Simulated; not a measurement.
# CN on Cr(110): change of the work function, part 2 of 5

How does CN on the longbridge site change the work function of Cr(110) as the layer fills?

Plane-wave DFT, PBEsol, built-in PAW (the session's first sound run).

So far, work function, upper face (eV): step 2 (the clean slab) 4.84.

In doubt: Bader basins on short bonds can need a finer grid, which would bear on Bader charges.

**3. The covered slab, k-mesh 7×7×1, coverage 0.25 ML**

System of this step: CN/Cr(110). The cell holds 18 atoms: 16 Cr, 1 C and 1 N. Its edges and angles: a = 4.988 Å, b = 4.988 Å, c = 26.624 Å, α = 90.0°, β = 90.0°, γ = 70.5°. Vacuum lies along c.

The clean slab as it ended is repeated in the plane and the adsorbate is set on one face; the cell's size fixes the coverage, and the k-mesh shrinks with it to keep the sampling density about even. Adsorbate and upper layers relax, since the dipole depends on the height.

Input file input.yaml:

```yaml
crystal:
  lattice:
    - [4.0729350596, -2.88, 0.0]
    - [4.0729350596, 2.88, 0.0]
    - [0.0, 0.0, 26.6244287619]
  atoms:
    - { symbol: Cr, position: [0.0, 0.0, 0.3380354215] }
    - { symbol: Cr, position: [0.25, 0.25, 0.4145241059] }
    - { symbol: Cr, position: [0.0, 0.0, 0.4882193923] }
    - { symbol: Cr, position: [0.25, 0.25, 0.5576796187] }
    - { symbol: Cr, position: [0.0, 0.5, 0.3380354215] }
    - { symbol: Cr, position: [0.25, 0.75, 0.4145241059] }
    - { symbol: Cr, position: [0.0, 0.5, 0.4882193923] }
    - { symbol: Cr, position: [0.25, 0.75, 0.5576796187] }
    - { symbol: Cr, position: [0.5, 0.0, 0.3380354215] }
    - { symbol: Cr, position: [0.75, 0.25, 0.4145241059] }
    - { symbol: Cr, position: [0.5, 0.0, 0.4882193923] }
    - { symbol: Cr, position: [0.75, 0.25, 0.5576796187] }
    - { symbol: Cr, position: [0.5, 0.5, 0.3380354215] }
    - { symbol: Cr, position: [0.75, 0.75, 0.4145241059] }
    - { symbol: Cr, position: [0.5, 0.5, 0.4882193923] }
    - { symbol: Cr, position: [0.75, 0.75, 0.5576796187] }
    - { symbol: C, position: [0.0, 0.0, 0.6176443787] }
    - { symbol: "N", position: [0.0, 0.0, 0.6619645785] }
kpoints:
  mp_grid: { grid: [7, 7, 1] }
hamiltonian:
  xc: pbesol
scf:
  occupations: { method: fermi_dirac, width: 0.1 }
  convergence: { dr2_threshold: 1.0e-08 }
efield:
  axis: 3
  dipole_correction: true
  ramp_position: 0.97
  ramp_width: 0.06
relax:
  f_tol: 0.02
  max_steps: 60
  constraints: [{ sites: [0, 1, 4, 5, 8, 9, 12, 13] }]
output:
  bader: true
  dos: { projected: true, e_range: [-8, 4] }
  write_potential: true
  write_density: true
  volumetric_format: npy
  elf: true
```

On the command line:

```console
dft run input.yaml --threads 4 --pin off --max-ram 12288MiB --backend cpu --events-out ev --progress --plain --runs-dir out
```

Numbers of over 12 decimals in the logs are rounded to 6 here.

The program printed:

```text
[...]
Crystal: 18 atoms, lattice volume = 624.612 Å³
Basis set: ecut = 420 eV, 12229 PW (Γ), exchange–correlation on 72×72×360 points (8 copies of the dense FFT grid, shifted against one another)
Bands: 140, of which v1, the nominal top of the filled ones, is band 117 counted from 1 (116 counted from 0)
Symmetry: 4 space group operations
[...]
k-points: 16 of 49
[...]
SCF iter   1: F=—  HF=-54201.272598 eV  |F-HF|=—  |Δ(HF+E_count)|=         —  Δρ=1.02e-2  dr2=3.48e0  ethr=1.77e-3  p=-0.322 e·Å  D=-9.33e-2 V/Å  ΔV_dip=2.49 eV  dr2_dipole=1.29e0  V_vac-E_F(+/−)=6.84/4.35 eV  ⟨swp⟩=9.0  Hψ=10446  notcnv=0
[...]
SCF iter  12: F=-54201.147512 eV  HF=-54201.147512 eV  |F-HF|=1.62e-8  |Δ(HF+E_count)|=   3.03e-8  Δρ=9.57e-7  dr2=6.44e-9  ethr=4.29e-12  p=-0.232 e·Å  D=-6.73e-2 V/Å  ΔV_dip=1.79 eV  dr2_dipole=7.30e-11  V_vac-E_F(+/−)=6.81/5.02 eV  ⟨swp⟩=11.4  Hψ=16409  notcnv=0
SCF 1 converged in 12 iterations: F = -54201.147512 eV  dr2 = 6.44e-9
[...]
relax step   1: F+E_penalty+E_count = -54201.14751152 eV  Δ(F+E_penalty+E_count) = +0.000e0 eV  max|allowed force component| = 1.807e0 eV/Å  Δτ_max = 0.0000 Å  (12 SCF iters, accepted)
[...]
SCF iter  11: F=-54201.259184 eV  HF=-54201.259184 eV  |F-HF|=3.22e-8  |Δ(HF+E_count)|=   5.09e-8  Δρ=6.24e-7  dr2=2.53e-9  ethr=4.29e-12  p=-0.215 e·Å  D=-6.22e-2 V/Å  ΔV_dip=1.65 eV  dr2_dipole=1.83e-10  V_vac-E_F(+/−)=6.67/5.02 eV  ⟨swp⟩=10.6  Hψ=15435  notcnv=0
SCF 2 converged in 11 iterations: F = -54201.259184 eV  dr2 = 2.53e-9
relax step   2: F+E_penalty+E_count = -54201.25918360 eV  Δ(F+E_penalty+E_count) = -1.117e-1 eV  max|allowed force component| = 1.129e0 eV/Å  Δτ_max = 0.0855 Å  (11 SCF iters, accepted)
SCF iter   1: F=—  HF=-54201.406768 eV  |F-HF|=—  |Δ(HF+E_count)|=         —  Δρ=1.08e-2  dr2=5.83e-1  ethr=2.64e-3  p=-0.215 e·Å  D=-6.22e-2 V/Å  ΔV_dip=1.65 eV  dr2_dipole=1.98e-2  V_vac-E_F(+/−)=6.67/5.01 eV  ⟨swp⟩=2.8  Hψ=4398  notcnv=0
[...]
SCF iter  11: F=-54201.306890 eV  HF=-54201.306890 eV  |F-HF|=9.15e-9  |Δ(HF+E_count)|=   1.66e-7  Δρ=9.19e-7  dr2=7.50e-9  ethr=4.29e-12  p=-0.198 e·Å  D=-5.74e-2 V/Å  ΔV_dip=1.53 eV  dr2_dipole=3.43e-10  V_vac-E_F(+/−)=6.55/5.02 eV  ⟨swp⟩=8.7  Hψ=16346  notcnv=0
SCF 3 converged in 11 iterations: F = -54201.306890 eV  dr2 = 7.50e-9
[...]
relax step   3: F+E_penalty+E_count = -54201.30689042 eV  Δ(F+E_penalty+E_count) = -4.771e-2 eV  max|allowed force component| = 1.159e-1 eV/Å  Δτ_max = 0.1089 Å  (11 SCF iters, accepted)
[...]
relax step   4: F+E_penalty+E_count = -54201.30885168 eV  Δ(F+E_penalty+E_count) = -1.961e-3 eV  max|allowed force component| = 1.172e-1 eV/Å  Δτ_max = 0.0116 Å  (9 SCF iters, accepted)
SCF iter   1: F=—  HF=-54201.309149 eV  |F-HF|=—  |Δ(HF+E_count)|=         —  Δρ=3.76e-4  dr2=7.17e-4  ethr=5.29e-6  p=-0.200 e·Å  D=-5.78e-2 V/Å  ΔV_dip=1.54 eV  dr2_dipole=2.13e-5  V_vac-E_F(+/−)=6.56/5.02 eV  ⟨swp⟩=2.0  Hψ=3546  notcnv=0
[...]
SCF iter   8: F=-54201.309173 eV  HF=-54201.309173 eV  |F-HF|=3.15e-9  |Δ(HF+E_count)|=   1.12e-7  Δρ=8.52e-7  dr2=6.91e-9  ethr=4.29e-12  p=-0.200 e·Å  D=-5.78e-2 V/Å  ΔV_dip=1.54 eV  dr2_dipole=1.45e-10  V_vac-E_F(+/−)=6.56/5.02 eV  ⟨swp⟩=10.8  Hψ=16020  notcnv=0
SCF 5 converged in 8 iterations: F = -54201.309173 eV  dr2 = 6.91e-9
relax step   5: F+E_penalty+E_count = -54201.30917346 eV  Δ(F+E_penalty+E_count) = -3.218e-4 eV  max|allowed force component| = 9.818e-3 eV/Å  Δτ_max = 0.0038 Å  (8 SCF iters, accepted)
NSCF: frozen V_eff on 16 k-points
[...]
WARN: The output density's exchange-correlation potential varies sharply where the density is thin. Do not read a vacuum level from v_tot or v_xc, or from such a field of the output density. On a cell that repeats whose density bears no net charge and no dipole along the vacuum's axis use v_es (v_loc + v_h of the components); under efield.dipole_correction with no amplitude use v_es + v_field, which holds any externa [...]
SCF converged after 8 iterations
Free energy (F): -54201.309173 eV
[...]
Internal energy: -54200.686531 eV  (E = F + TS)
E sigma→0 (E₀):  -54200.997852 eV
Entropy (-TS):   -0.622642 eV (-34.591 meV/atom)
Fermi energy:    2.076311 eV
Dipole field:    D = -0.057831 V/Å  (p = -0.199621 e·Å, saw-weighted, corrected)
Work function:   Φ+ = 6.5634 eV   Φ− = 5.0237 eV
[...]
--- Forces (eV/Å), atoms counted from 1 ---
  atom   1  Cr     0.00000000     0.00000000     0.92955870
  atom   2  Cr     0.02704926     0.00000000    -0.97299066
  atom   3  Cr     0.00000000     0.00000000     0.00260271
  atom   4  Cr    -0.00910113     0.00000000    -0.00156613
  atom   5  Cr     0.00000000     0.00000000     0.98284868
  atom   6  Cr     0.00000000     0.00716195    -0.94418161
  atom   7  Cr     0.00000000     0.00000000     0.00395409
  atom   8  Cr     0.00000000     0.00392195     0.00125278
  atom   9  Cr     0.00000000     0.00000000     0.98284868
  atom  10  Cr     0.00000000    -0.00716195    -0.94418161
  atom  11  Cr     0.00000000     0.00000000     0.00395409
  atom  12  Cr     0.00000000    -0.00392195     0.00125278
  atom  13  Cr     0.00000000     0.00000000     0.93406343
  atom  14  Cr    -0.02704926     0.00000000    -0.97299066
  atom  15  Cr     0.00000000     0.00000000     0.00088288
  atom  16  Cr     0.00910113     0.00000000    -0.00156613
  atom  17  C      0.00000000     0.00000000    -0.00981752
  atom  18  N      0.00000000     0.00000000     0.00400755
  max |Σ_I F_I| component: 6.79e-5 eV/Å
--- Band table (eV; the first three rows and the last of 16) ---
  k-point 0: bands = [... 113 lower, 2.5318, 2.5567, 2.6120, 2.7265, 2.7470, 2.8461, 2.8498, 2.9408, ... 19 higher]
  k-point 1: bands = [... 113 lower, 2.3241, 2.3703, 2.4383, 2.5192, 2.5801, 2.7255, 2.7912, 2.8361, ... 19 higher]
  k-point 2: bands = [... 113 lower, 1.8384, 1.8783, 1.9317, 2.1185, 2.4720, 2.5522, 2.5977, 2.6503, ... 19 higher]
  k-point 15: bands = [... 113 lower, 1.5136, 1.5693, 1.6370, 1.6409, 1.6766, 1.7123, 1.8350, 1.9246, ... 19 higher]
--- Relaxed structure (5 steps of the walk, 5 accepted, 0 SCFs on fresh bases) ---
  F+E_penalty+E_count = -54201.30917346 eV   max|allowed force component| = 9.818e-3 eV/Å
  atoms:
    - { symbol: Cr, position: [0.0, 0.0, 0.338035] }
    - { symbol: Cr, position: [0.25, 0.25, 0.414524] }
    - { symbol: Cr, position: [0.0, 0.0, 0.487358] }
    - { symbol: Cr, position: [0.246238, 0.246238, 0.560318] }
    - { symbol: Cr, position: [2.7755575615628914e-17, 0.5, 0.338035] }
    - { symbol: Cr, position: [0.25, 0.75, 0.414524] }
    - { symbol: Cr, position: [2.7755575615628914e-17, 0.5, 0.489172] }
    - { symbol: Cr, position: [0.258219, 0.741781, 0.557528] }
    - { symbol: Cr, position: [0.5, 2.7755575615628914e-17, 0.338035] }
    - { symbol: Cr, position: [0.75, 0.25, 0.414524] }
    - { symbol: Cr, position: [0.5, 2.7755575615628914e-17, 0.489172] }
    - { symbol: Cr, position: [0.741781, 0.258219, 0.557528] }
    - { symbol: Cr, position: [0.5, 0.5, 0.338035] }
    - { symbol: Cr, position: [0.750000, 0.750000, 0.414524] }
    - { symbol: Cr, position: [0.5, 0.5, 0.487351] }
    - { symbol: Cr, position: [0.753762, 0.753762, 0.560318] }
    - { symbol: C, position: [0.0, 0.0, 0.610674] }
    - { symbol: N, position: [0.0, 0.0, 0.655714] }
--- Bader charges: 18 sites ---
  site symbol  charge [e]  shift [e]
     0     Cr     -0.0312     0.0000
     1     Cr      0.0304     0.0000
     2     Cr      0.0401     0.0002
     3     Cr      0.1685     0.0001
     4     Cr     -0.0287     0.0000
     5     Cr      0.0240     0.0001
     6     Cr      0.0571     0.0001
     7     Cr      0.1640     0.0007
     8     Cr     -0.0288     0.0000
     9     Cr      0.0240     0.0001
    10     Cr      0.0571     0.0001
    11     Cr      0.1640     0.0007
    12     Cr     -0.0301     0.0000
    13     Cr      0.0303     0.0000
    14     Cr      0.0005     0.0005
    15     Cr      0.1685     0.0001
    16      C      0.1588     0.0078
    17      N     -0.9686     0.0083
  estimated error of the sums over rays = 9.6e-4 e
```

Wall time 4.9 min (4 threads of Arm Neoverse V2, shared host); peak memory 2.7 GiB.

This run has no spin polarisation although its electron count is odd.

The steps of the relaxation:

```csv
step,energy less that of the first step (eV),largest force component (eV/Å)
1,0.0000,1.8071
2,-0.1117,1.1288
3,-0.1594,0.1159
4,-0.1613,0.1172
5,-0.1617,0.0098
```

The run keeps the 4 symmetry operations that it works with, so distortions that break them were not tested.

The atoms that moved most (Å):

```csv
atom,dx,dy,dz,length
C17,0.000,0.000,-0.186,0.186
N18,0.000,0.000,-0.166,0.166
Cr16,0.031,0.000,0.070,0.077
Cr4,-0.031,0.000,0.070,0.077
Cr12,0.000,0.047,-0.004,0.048
Cr8,0.000,-0.047,-0.004,0.048
Cr7,0.000,0.000,0.025,0.025
Cr11,0.000,0.000,0.025,0.025
```

The relaxed structure:

```xyz
18
Lattice="4.0729 -2.8800 0.0000 4.0729 2.8800 0.0000 0.0000 0.0000 26.6244" Properties=species:S:1:pos:R:3
Cr    0.0000    0.0000    9.0000
Cr    2.0365    0.0000   11.0365
Cr    0.0000    0.0000   12.9756
Cr    2.0058    0.0000   14.9181
Cr    2.0365    1.4400    9.0000
Cr    4.0729    1.4400   11.0365
Cr    2.0365    1.4400   13.0239
Cr    4.0729    1.3927   14.8439
Cr    2.0365   -1.4400    9.0000
Cr    4.0729   -1.4400   11.0365
Cr    2.0365   -1.4400   13.0239
Cr    4.0729   -1.3927   14.8439
Cr    4.0729    0.0000    9.0000
Cr    6.1094    0.0000   11.0365
Cr    4.0729    0.0000   12.9754
Cr    6.1400    0.0000   14.9181
C     0.0000    0.0000   16.2588
N     0.0000    0.0000   17.4580
```

This step gave:

| Property | Result |
| --- | --- |
| energy at zero smearing | -54200.9979 eV |
| work function, upper face | 6.563 eV |
| work function, lower face | 5.024 eV |
| dipole along the normal | -0.1996 e·Å |
| step between the vacuum levels | 1.540 eV |

Running mean over 2.036 Å of the planar mean; the ramp of the sawtooth is left out. Electron's electrostatic potential energy less the Fermi level against z:

```csv
z (Å),electron's electrostatic potential energy less the Fermi level (eV)
3.5,5.02
4.0,5.02
4.5,5.02
5.0,5.02
5.5,5.00
6.0,4.93
6.5,4.70
7.0,3.96
7.5,1.49
8.0,-3.22
8.5,-7.67
9.0,-9.47
9.5,-9.65
10.0,-9.71
10.5,-9.80
11.0,-9.93
11.5,-10.3
12.0,-10.6
12.5,-10.4
13.0,-10.2
13.5,-10.9
14.0,-11.2
14.5,-10.7
15.0,-9.99
15.5,-8.22
16.0,-3.90
16.5,-0.132
17.0,1.78
17.5,3.42
18.0,4.47
18.5,5.52
19.0,6.34
19.5,6.53
20.0,6.56
20.5,6.56
21.0,6.56
21.5,6.56
22.0,6.56
22.5,6.56
23.0,6.56
23.5,6.56
```

The density of states has structure finer than the step of the table below, so its rows give means over 0.25 eV, whole bins alone (the curve runs from -8 to 0.96 eV). Peaks (eV: height): -2.320: 43.4, -2.140: 34.0, -2.020: 37.0, -1.860: 39.1, -1.650: 38.4, -0.750: 36.9, 0.720: 37.4.

Density of states against energy, zero at the Fermi level; means over each step:

energy (eV), density of states (states/eV a cell) and a bar:
```
    -7.50        0.0 
    -7.25        0.3 
    -7.00        1.0 #
    -6.75        1.1 #
    -6.50        1.1 #
    -6.25        1.2 #
    -6.00        1.5 #
    -5.75        1.5 #
    -5.50        4.1 ###
    -5.25        4.2 ####
    -5.00       12.2 ##########
    -4.75        5.2 ####
    -4.50        6.1 #####
    -4.25       12.3 ##########
    -4.00       18.3 ###############
    -3.75       15.5 #############
    -3.50       17.2 ##############
    -3.25       22.1 ##################
    -3.00       19.9 #################
    -2.75       16.4 ##############
    -2.50       18.2 ###############
    -2.25       32.3 ###########################
    -2.00       26.9 ######################
    -1.75       29.2 ########################
    -1.50       25.8 #####################
    -1.25       26.5 ######################
    -1.00       26.9 ######################
    -0.75       20.8 #################
    -0.50       14.4 ############
    -0.25       16.1 #############
     0.00       18.9 ################
     0.25       23.4 ###################
     0.50       29.4 ########################
     0.75       36.1 ##############################
```

Projected DOS per atom over height of the atomic layer and energy from the Fermi level. Layers: Cr4 Cr4 Cr4 Cr4 C N from below.

Ten even steps from '0' (0.00 states/eV) to '9' (3.19 states/eV), each cell a mean:
```
676601
544501
422301
411301
622500
743500
654500
565400
245300
333301
244301
144202
133118
011001
000196
000021
000000
000000
000000
000000
000000
000000
```
Columns: height of the atomic layer (Å) from 9 to 17.5 (not evenly spaced); rows upwards: energy from the Fermi level (eV) from -7.96 to 0.945.

Electrostatic potential energy in the ca plane at fractional y = 0.000, with atoms of Cr and C and N within 0.2 Å of it. With pseudopotentials it is smooth inside the atoms' cores, unlike the true potential.

Ten even steps from '0' (-40 eV) to '9' (8 eV), each cell a mean:
```
87200048888872000488886001100699999999999999
98632478888886324788888657757999999999999999
99877788888888777888888889999999999999999999
99877788888888777888888999999999999999999999
98532478888886323688888999999999999999999999
87200048888873000478889999999999999999999999
86200048888872000378889999999999999999999999
87410268888874101588888999999999999999999999
98755688888887546788888999999999999999999999
99887888888888878888788899999999999999999999
98755688888887546888888778888999999999999999
87410168888874101588887314413899999999999999
86100048888862000478885000000599999999999999
```
Columns run along c (16.0 Å, from fractional 0.29 to 0.89 of the cell; values clipped at the 3rd and 97th percentile), rows up along a (5.0 Å). Atoms in or near the plane, at fractional coordinates: Cr at (0.34, 0.00), Cr at (0.49, 0.00), Cr at (0.34, 0.50), Cr at (0.49, 0.50), C at (0.61, 0.00), N at (0.66, 0.00).

Valence density in the ca plane at fractional y = 0.000, with atoms of Cr and C and N within 0.2 Å of it. It is the smooth field of the valence electrons, not physical close to the nuclei.

Values in e/Å³, 7 rows by 16 columns, each cell a mean:
```
 0  7  1  0  1  7  1  0  1  2  1  0  0  0  0  0
 0  0  0  0  0  0  0  0  0  0  0  0  0  0  0  0
 0  4  1  0  0  4  1  0  0  0  0  0  0  0  0  0
 1 12  1  0  1 12  2  0  0  0  0  0  0  0  0  0
 0  2  0  0  0  2  0  0  0  0  0  0  0  0  0  0
 0  1  0  0  0  1  0  0  0  0  0  0  0  0  0  0
 1 11  1  0  1 11  1  0  1  3  2  0  0  0  0  0
```
Columns run along c (16.0 Å, from fractional 0.29 to 0.89 of the cell), rows up along a (5.0 Å). Atoms in or near the plane, at fractional coordinates: Cr at (0.34, 0.00), Cr at (0.49, 0.00), Cr at (0.34, 0.50), Cr at (0.49, 0.50), C at (0.61, 0.00), N at (0.66, 0.00).

ELF in the ca plane at fractional y = 0.000, with atoms of Cr and C and N within 0.2 Å of it. It is the smooth field of the valence electrons, not physical close to the nuclei.

Ten even steps from '0' (0.00) to '9' (0.95), each cell a mean:
```
00489723433424897233248637848998520000000000
11245323323432452233236767778987410000000000
33322234323443222443234554456764200000000000
33322234323443222343333321123321000000000000
11245323323432353233333310000000000000000000
00489723433423797334344320000000000000000000
01599833444424898324444421000000000000000000
00367523433422675233334320000000000000000000
22223224323442232243333211011110000000000000
44332244323444223443233333345543100000000000
22223224323432222343235766678876310000000000
00367523433423675233247757868997510000000000
01599833444425998323358516717998520000000000
```
Columns run along c (16.0 Å, from fractional 0.29 to 0.89 of the cell), rows up along a (5.0 Å). Atoms in or near the plane, at fractional coordinates: Cr at (0.34, 0.00), Cr at (0.49, 0.00), Cr at (0.34, 0.50), Cr at (0.49, 0.50), C at (0.61, 0.00), N at (0.66, 0.00).

The relaxation took 5 steps and lowered the energy by 0.16 eV; the largest force on the free atoms ends at 0.0098 eV/Å.

By hand: a sheet of dipoles makes a step −p/(ε₀A) in the electron's potential. With e/ε₀ = 180.95 V·Å, p = -0.1996 e·Å and A = 23.46 Å², that is −180.95 × (-0.1996) / 23.46 = +1.540 eV, and the two vacuum levels of the run differ by +1.540 eV.

The covered face has 6.56 eV, +1.72 eV against the clean one; the bare back face has moved by -0.01 eV, a measure of how thin the slab is.

(Continued in part 3 of 5.)

[Logs are printed without paths, hosts, clocks, repeated set-up lines and the standing remarks that a program may print on its own settings, such as how far it seeks lower states.]

[Hosts, paths, dates, database ids (printed as entryN), source tags and the programs' standing remarks are cut or masked in the printed files.]

[Maps of the electrostatic potential energy from the program leave out the sawtooth potential of an applied field or a dipole correction, so their vacuum need not be flat; planar profiles and work functions include it.]

[The density of states shown here was stored with 400 of the rows of the run's finer table, so its peaks can read low, often by over a quarter, or be missed, and its means over a window can be off by a tenth or more.]
